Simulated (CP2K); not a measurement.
## Near-edge X-ray absorption of dimethyl ether by TDDFT

Aim: the absorption lines of gas-phase dimethyl ether (O K and C K edges), atom by atom, and how they depend on functional, basis and the core-level correction.

Program: CP2K 2026.2. Level of theory: linear-response TDDFT with core-valence separation, all-electron GAPW. Results are calculated unless marked as measured.

## Step 1: The starting structure

Bond lengths: C1–O2 1.421 Å, O2–C3 1.421 Å, C1–H4 1.094 Å, C1–H5 1.094 Å, C1–H6 1.093 Å, C3–H7 1.094 Å, C3–H8 1.093 Å, C3–H9 1.094 Å. Angles: C1–O2–C3 111.5°, O2–C1–H4 110.5°, O2–C1–H5 110.5°, O2–C1–H6 108.4°, H4–C1–H5 110.1°, H4–C1–H6 108.6°, H5–C1–H6 108.6°, O2–C3–H7 110.5°, O2–C3–H8 108.4°, O2–C3–H9 110.5°, H7–C3–H8 108.6°, H7–C3–H9 110.1°, H8–C3–H9 108.6°.

## Step 2: Relaxing the start structure

The start structure is a rough guess, built from the bonding pattern.

File run.inp:

```
&GLOBAL
  PROJECT mol
  RUN_TYPE GEO_OPT
  PRINT_LEVEL LOW
  PREFERRED_DIAG_LIBRARY SCALAPACK
&END GLOBAL
&MOTION
  &GEO_OPT
    OPTIMIZER BFGS
    MAX_ITER 60
    MAX_FORCE 6.0E-4
    MAX_DR 6.0E-3
    RMS_DR 3.0E-3
  &END GEO_OPT
&END MOTION
&FORCE_EVAL
  &DFT
    BASIS_SET_FILE_NAME BASIS_MOLOPT_UZH
    POTENTIAL_FILE_NAME POTENTIAL_UZH
    CHARGE 0
    &MGRID
      CUTOFF 320
      REL_CUTOFF 40
    &END MGRID
    &SCF
      EPS_SCF 1.0E-6
      MAX_SCF 60
    &END SCF
    &XC
      &XC_FUNCTIONAL PBE
      &END XC_FUNCTIONAL
    &END XC
  &END DFT
  &SUBSYS
    &CELL
      ABC 12 12 12
      PERIODIC XYZ
    &END CELL
    &TOPOLOGY
      &CENTER_COORDINATES
      &END CENTER_COORDINATES
    &END TOPOLOGY
    &COORD
      C     1.171800    0.054700   -0.079300
      O    -0.036400    0.259700   -0.799000
      C    -1.175400   -0.029000    0.000300
      H     1.257700   -0.989900    0.235500
      H     1.215700    0.715700    0.791700
      H     2.010700    0.290600   -0.739600
      H    -1.165300   -1.076300    0.317700
      H    -2.071700    0.145100   -0.601100
      H    -1.207200    0.629300    0.873900
    &END COORD
    &KIND C
      BASIS_SET TZV2P-MOLOPT-PBE-GTH-q4
      POTENTIAL GTH-PBE-q4
    &END KIND
    &KIND O
      BASIS_SET TZV2P-MOLOPT-PBE-GTH-q6
      POTENTIAL GTH-PBE-q6
    &END KIND
    &KIND H
      BASIS_SET TZV2P-MOLOPT-PBE-GTH-q1
      POTENTIAL GTH-PBE-q1
    &END KIND
  &END SUBSYS
&END FORCE_EVAL
```

The run is started by

```bash
> OMP_NUM_THREADS=2 cp2k.psmp -i run.inp -o run.out
```

Numbers of over 12 decimals in the logs are rounded to 6 here.

Output:

```text
 [... set-up and first SCF ...]
    13 DIIS/Diag.  0.19E-05    1.1     0.00000071       -30.9499507489 -3.29E-12
  *** SCF run converged in    13 steps ***
  Electronic density on regular grids:        -20.0000000101       -0.0000000101
  Core density on regular grids:               19.9999999988       -0.0000000012
  Total charge density on r-space grids:       -0.0000000113
  Total charge density g-space grids:          -0.0000000113
  Overlap energy of the core charge distribution:               1.73425e-06
[...]
Total charge density on r-space grids:        0.0000000339
  Total charge density g-space grids:           0.0000000339
  Overlap energy of the core charge distribution:               1.37884e-06
  Self energy of the core charge distribution:                -76.642919
  Core Hamiltonian energy:                                     23.217498
  Hartree energy:                                              31.614457
  Exchange-correlation energy:                                 -9.140012
  Total energy:                                               -30.950975
 ENERGY| Total FORCE_EVAL ( QS ) energy [hartree]            -30.950975
```

Wall time 3 min (2 threads of Arm Neoverse V1, shared host); peak memory 0.98 GiB; 5.1 min of CPU time.

The optimisation converged. Bond lengths (Å): C1–O2 1.426, O2–C3 1.425, C–H 1.096 to 1.106.

## Step 3: O K edge, PBEh(45%), aug-cc-pVDZ

One atom of each bonding pattern is excited: O2 (bonded to 2 C).

File run.inp:

```
&GLOBAL
  PROJECT mol
  RUN_TYPE ENERGY
  PRINT_LEVEL LOW
  PREFERRED_DIAG_LIBRARY SCALAPACK
&END GLOBAL
&FORCE_EVAL
  &DFT
    BASIS_SET_FILE_NAME EMSL_BASIS_SETS
    POTENTIAL_FILE_NAME POTENTIAL
    AUTO_BASIS RI_XAS MEDIUM
    CHARGE 0
    &MGRID
      CUTOFF 300
      REL_CUTOFF 50
      NGRIDS 5
    &END MGRID
    &QS
      METHOD GAPW
    &END QS
    &POISSON
      PERIODIC NONE
      PSOLVER WAVELET
    &END POISSON
    &SCF
      SCF_GUESS ATOMIC
      EPS_SCF 1.0E-07
      MAX_SCF 60
    &END SCF
    &XC
      &XC_FUNCTIONAL
        &HYB_GGA_XC_PBEH
          _BETA 0.45
        &END HYB_GGA_XC_PBEH
      &END XC_FUNCTIONAL
      &HF
        FRACTION 0.45
        &MEMORY
          MAX_MEMORY 3000
        &END MEMORY
      &END HF
    &END XC
    &XAS_TDP
      &DONOR_STATES
        DEFINE_EXCITED BY_INDEX
        ATOM_LIST 2
        STATE_TYPES 1s
        N_SEARCH 3
        LOCALIZE
      &END DONOR_STATES
      TAMM_DANCOFF T
      N_EXCITED 30
      GRID O 150 200
      &KERNEL
        RI_REGION 3
        &XC_FUNCTIONAL
          &HYB_GGA_XC_PBEH
            _BETA 0.45
          &END HYB_GGA_XC_PBEH
        &END XC_FUNCTIONAL
        &EXACT_EXCHANGE
          FRACTION 0.45
        &END EXACT_EXCHANGE
      &END KERNEL
    &END XAS_TDP
    &LOCALIZE
    &END LOCALIZE
  &END DFT
  &SUBSYS
    &CELL
      ABC 13 13 13
      PERIODIC NONE
    &END CELL
    &TOPOLOGY
      &CENTER_COORDINATES
      &END CENTER_COORDINATES
    &END TOPOLOGY
    &COORD
      C     1.174084    0.058326   -0.096156
      O    -0.046281    0.239271   -0.810903
      C    -1.178903   -0.033479    0.009978
      H     1.288916   -0.985666    0.249613
      H     1.230298    0.727602    0.782353
      H     1.991019    0.301094   -0.785991
      H    -1.180267   -1.082121    0.361153
      H    -2.071268    0.142424   -0.602519
      H    -1.207598    0.632548    0.892471
    &END COORD
    &KIND C
      BASIS_SET aug-cc-pVDZ
      POTENTIAL ALL
    &END KIND
    &KIND O
      BASIS_SET aug-cc-pVDZ
      POTENTIAL ALL
    &END KIND
    &KIND H
      BASIS_SET aug-cc-pVDZ
      POTENTIAL ALL
    &END KIND
  &END SUBSYS
&END FORCE_EVAL
```

Output:

```text
[banner, memory and clock lines left out]
 [... set-up lines ...]
 [... banner ...]
 TOTAL NUMBERS AND MAXIMUM NUMBERS
  Total number of            - Atomic kinds:                                   3
                             - Atoms:                                          9
                             - Shell sets:                                    54
                             - Shells:                                        57
                             - Primitive Cartesian functions:                 93
                             - Cartesian basis functions:                    129
                             - Spherical basis functions:                    123
  Maximum angular momentum of the orbital basis functions:                     2
 SCF PARAMETERS         Density guess:                                    ATOMIC
                        max_scf:                                              60
                        max_scf_history:                                       0
                        max_diis:                                              4
                        eps_scf:                                        1.00E-07
                        eps_scf_history:                                0.00E+00
                        eps_diis:                                       1.00E-01
                        eps_eigval:                                     1.00E-05
                        level_shift [a.u.]:                             0.000000
                        Mixing method:                           DIRECT_P_MIXING
                        No outer SCF
 Extrapolation method: initial_guess
 Number of electrons:                                                         26
 Number of occupied orbitals:                                                 13
 Number of molecular orbitals:                                                13
 Number of orbital functions:                                                123
 Number of independent orbital functions:                                    123
 SCF WAVEFUNCTION OPTIMIZATION
  Step     Update method      Time    Convergence         Total energy    Change
     1 P_Mix/Diag. 0.40E+00    6.6     0.54477255      -155.3904118415 -1.55E+02
     2 P_Mix/Diag. 0.40E+00    2.4     0.32502526      -155.0691359718  3.21E-01
     3 P_Mix/Diag. 0.40E+00    2.4     0.19602309      -154.9480067025  1.21E-01
     4 P_Mix/Diag. 0.40E+00    2.4     0.11824294      -154.9027587858  4.52E-02
     5 P_Mix/Diag. 0.40E+00    2.5     0.07133261      -154.8858056348  1.70E-02
     6 DIIS/Diag.  0.46E-02    2.4     0.04352124      -154.8794113573  6.39E-03
     7 DIIS/Diag.  0.81E-03    2.4     0.00099509      -154.8754139610  4.00E-03
     8 DIIS/Diag.  0.11E-02    2.4     0.00026407      -154.8754140597 -9.87E-08
     9 DIIS/Diag.  0.16E-03    2.4     0.00006969      -154.8754143791 -3.19E-07
    10 DIIS/Diag.  0.50E-04    2.4     0.00004196      -154.8754143858 -6.71E-09
    11 DIIS/Diag.  0.40E-05    2.4     0.00000385      -154.8754143912 -5.39E-09
    12 DIIS/Diag.  0.19E-05    2.4     0.00000108      -154.8754143912 -3.95E-11
    13 DIIS/Diag.  0.18E-05    2.4     0.00000088      -154.8754143912 -4.49E-12
    14 DIIS/Diag.  0.13E-05    2.4     0.00000035      -154.8754143912 -6.25E-13
    15 DIIS/Diag.  0.68E-07    2.4     0.00000004      -154.8754143912 -3.98E-13
  *** SCF run converged in    15 steps ***
  Electronic density on regular grids:        -20.3757054877        5.6242945123
  Core density on regular grids:               26.0000000000       -0.0000000000
  Hard and soft densities (Lebedev):         -122.4821960228     -116.8579012878
  Total Rho_soft + Rho1_hard - Rho1_soft      -26.0000002227
  Total charge density (r-space):              -0.0000002227
  Total Rho_soft + Rho0_soft (g-space):        -0.0000002752
  Overlap energy of the core charge distribution:               3.81788e-06
  Self energy of the core charge distribution:               -139.598457
  Core Hamiltonian energy:                                    -18.177023
  Hartree energy:                                              48.207251
  Exchange-correlation energy:                                 -5.528893
  Hartree-Fock Exchange energy:                                -9.309031
  GAPW| Exc from hard and soft atomic rho1:                    -6.646756
  GAPW| local Eh = 1 center integrals:                        -23.822509
  Total energy:                                              -154.875414
  !===========================================================================!
  !                              XAS TDP                                      !
  !    Starting TDDFPT driven X-rays absorption spectroscopy calculations     !
  !===========================================================================!
  # Create and initialize the XAS_TDP environment
 LOCALIZE| The spread relative to a set of orbitals is computed
 LOCALIZE| Orbitals to be localized: Those with index between          1 and        3
 LOCALIZE| Spread defined by the Berry phase operator
 LOCALIZE| Optimal unitary transformation generated by Jacobi algorithm
  XAS_TDP| Reference calculation: Restricted Closed-Shell Kohn-Sham
  XAS_TDP| Tamm-Dancoff Approximation (TDA): On
  XAS_TDP| Transition Dipole Representation: VELOCITY
  XAS_TDP| EPS_PGF_XAS: 1.0E-05 (= EPS_PGF_ORB)
  XAS_TDP| EPS_FILTER: 1.0E-10
  XAS_TDP| Radial Grid(s) Info: Kind,  na,  nr
                                   O, 150, 200
  XAS_TDP| RI Region's Radius:  3.00 Ang
  XAS_TDP| XC Kernel Functional(s) used for the kernel:
 [... set-up lines ...]
  XAS_TDP| Exact Exchange Kernel: Yes
  EXACT_EXCHANGE| Scale: 0.450
  EXACT_EXCHANGE| Potential : Coulomb
  EXACT_EXCHANGE| EPS_SCREENING: 1.0E-08
  XAS_TDP| Overlap matrix occupation:  1.00
  # Localizing core orbitals for better identification
    Spread Functional     sum_in -w_i ln(|z_in|^2)    sum_in w_i(1-|z_in|^2)
                          sum_in w_i(1-|z_in|^2)/n
    Initial Spread (Berry) :                 1.8333494736        1.7898204215
                                             0.5966068072
    Localization by iterative Jacobi rotation
    Localization  for spin   1 converged in      2 iterations
    Spread Functional     sum_in -w_i ln(|z_in|^2)    sum_in w_i(1-|z_in|^2)
                          sum_in w_i(1-|z_in|^2)/n
    Total Spread (Berry) :                   0.2502680805        0.2500259600
                                             0.0833419867
  # Diagonalize localized MOs wrt the KS matrix in the subspace of each excited
    atom for better donor state identification.
  # Assign the relevant subset of the    3  lowest energy MOs to excited atoms
                    Associated    Associated        Distance to   MO spread (Ang^2)
  Spin  MO index    atom index     atom kind    MO center (Ang)   -w_i ln(|z_ij|^2)
     1         1             2             O          1.147E-04           1.498E-02
  # Integrating the xc kernel on the atomic grids ...
      Excited atom, natoms in RI_REGION:
                 2                    9
  # Computing the RI 3-center Coulomb integrals ...
  # Computing the RI 3-center Exchange integrals for batch    1(/   1) of 1 atoms of kind: O
  # Start of calculations for donor state of type 1s for atom   2 of kind O
    The following localized MO(s) have been associated with the donor state(s)
    based on the overlap with the components of a minimal STO basis:
                                             Spin   MO index     overlap(sum)
                                                1          1          0.99717
    The next best overlap for spin 1 is 0.00000 for MO with index    1
    Mulliken population analysis retricted to the associated MO(s) yields:
                                                  Spin  MO index     charge
                                                     1         1      0.997
    Calculations done:
    First singlet XAS excitation energy (eV):                531.296773
  !===========================================================================!
  !     End of TDDFPT driven X-rays absorption spectroscopy calculations      !
  !===========================================================================!
 ENERGY| Total FORCE_EVAL ( QS ) energy [hartree]           -154.875414
```

Elapsed: 46 s, on 2 threads; peak memory 1.4 GiB; 76 s of CPU time.

123 basis functions. The leading line of an atom is its first one with 35 % of the strongest within 2.5 eV of its lowest line over the strength cut. The first lines with a strength over 0.0015, states within 0.01 eV together:

```
              atom  energy (eV)  states  strength, one atom
O2 (bonded to 2 C)       531.30       1              0.0138
                         531.47       1              0.0035
                         531.94       1              0.0190
                         532.88       1              0.0131
                         533.79       2              0.0266
                         533.83       1              0.0069
                         534.51       1              0.0084
```

On this uncorrected scale the thresholds (GW2X ionisation energy less its shift, from the run below) lie at O2 533.1 eV; lines above them are discretised continuum.

Broadened with Gaussians of full width 0.5 eV, alike atoms added (oscillator strength per eV; rows of zeros left out):

```
E (eV)    sum
530.75  0.001
531.00  0.010
531.25  0.029
531.50  0.027
531.75  0.030
532.00  0.035
532.25  0.013
532.50  0.008
532.75  0.022
533.00  0.021
533.25  0.007
533.50  0.023
533.75  0.061
534.00  0.042
534.25  0.015
534.50  0.019
534.75  0.013
535.00  0.005
535.25  0.007
535.50  0.007
535.75  0.003
536.00  0.009
536.25  0.019
536.50  0.016
536.75  0.017
537.00  0.011
537.25  0.002
538.25  0.001
538.50  0.001
538.75  0.002
539.00  0.006
539.25  0.009
539.50  0.006
539.75  0.007
540.00  0.007
540.25  0.013
540.50  0.016
540.75  0.010
```

## Step 4: GW2X correction, O K edge

Changed: GW2X switched on. The orbitals of the earlier run with this functional and basis are copied in, so most of the SCF is skipped.

Changes to run.inp since step 3:

```diff
@@ -25,3 +25,3 @@
     &SCF
-      SCF_GUESS ATOMIC
+      SCF_GUESS RESTART
       EPS_SCF 1.0E-07
@@ -64,2 +64,4 @@
       &END KERNEL
+      &GW2X
+      &END GW2X
     &END XAS_TDP
```

Output:

```text
 [... SCF ...]
 Total energy:                                              -154.875414
 [...]
  # Start of calculations for donor state of type 1s for atom   2 of kind O
    The following localized MO(s) have been associated with the donor state(s)
    based on the overlap with the components of a minimal STO basis:
                                             Spin   MO index     overlap(sum)
                                                1          1          0.99717
    The next best overlap for spin 1 is 0.00000 for MO with index    1
    Mulliken population analysis retricted to the associated MO(s) yields:
                                                  Spin  MO index     charge
                                                     1         1      0.997
    - GW2X correction for donor MO with spin  1 and MO index    1:
                             iteration                convergence (eV)
                                     1                       17.243908
                                     2                        4.165577
                                     3                        0.090639
                                     4                        0.000036
      Final GW2X shift for this donor MO (eV):   5.006824
    Calculations done:
    First singlet XAS excitation energy (eV):                536.303598
    Ionization potentials for XPS (GW2X):                    538.146399
  !===========================================================================!
  !     End of TDDFPT driven X-rays absorption spectroscopy calculations      !
  !===========================================================================!
 ENERGY| Total FORCE_EVAL ( QS ) energy [hartree]           -154.077470
```

The job ended after 14 s (2 threads; peak memory 1.3 GiB).

The closing ENERGY line (-154.077 Ha) differs from the SCF total energy (-154.875 Ha); it is printed after the GW2X step and isn't used here.

Against PBEh(45%) in aug-cc-pVDZ, the leading line moves by +5.00 eV, to 536.30 eV.

```
atom  GW2X shift (eV)  core ionisation energy (eV)  leading line (eV)  term value (eV)
  O2             5.01                       538.15             536.30             1.85
```

(Continued in part 2 of 3.)

[Banner, clock and machine lines of the logs are left out without a mark of their own.]

[Logs are printed without paths, hosts, clocks, repeated set-up lines and the standing remarks that a program may print on its own settings, such as how far it seeks lower states.]

[Hosts, paths, dates, database ids (printed as entryN), source tags and the programs' standing remarks are cut or masked in the printed files.]
